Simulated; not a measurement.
# A thicker film of Li2S (110) from two thinner ones

In a field along its normal an insulating film takes a dipole p. Written as a length, p/(ε₀AE), it should grow by 1 − 1/ε for each ångström added.

**Method.** Plane waves with PAW datasets (the program's set soft_2), PBEsol; antifluorite films relaxed at a bulk in-plane lattice constant near the measured one, then held in weak fields of both signs with a dipole correction (A is the cell's area, E the outer field).

| run | distance between the outer atoms (Å) | p/(ε₀AE) (Å) |
| --- | --- | --- |
| 4 units | 5.832 | 6.660 |
| 6 units | 9.833 | 9.632 |
| 9 units | 15.807 | ? |

Q: Estimate the withheld value from the rows shown.

Two rows fix a line: slope = (9.632 − 6.660) / (9.833 − 5.832) = 0.7428, intercept 2.3280. That slope means ε = 1/(1 − 0.7428) = 3.89. At 15.807 it gives 0.7428 × 15.807 + 2.3280 = 14.069 Å, beyond the rows fitted. Rounding of the rows alone allows about ±0.003 Å there; two rows can't show whether the line holds.

The run itself gives 14.083 Å: a miss of +0.014 Å, or 0.1 % of the value. The length is met to within 1 %, though ε is more sensitive than the length: the two thickest films give ε = 3.92.

Caveats: This is the electronic response alone. A unit is one step of the cut along the normal (a plane, a pair of planes or a cell), and the layers relax along it, away from their bulk spacing where the functional's lattice constant differs from the one held.

Measured cost of this study's runs, whether or not they are used above (PBEsol, Li2S, k-mesh 6×6×1, cutoff 420 eV), all on 4 threads of Arm Neoverse V2, shared host:

| run | atoms | runs | wall time |
| --- | --- | --- | --- |
| relaxation of atoms | 12 | 3 | 22 to 52 s each |
| SCF | 12 | 2 | 10 to 11 s each |
| relaxation of atoms | 18 | 1 | 1.7 min |
| SCF | 18 | 2 | 20 to 21 s each |
| relaxation of atoms and DOS | 27 | 1 | 3.9 min |
| SCF | 27 | 2 | 46 s each |
| relaxation of atoms | 27 | 2 | 97 s each |
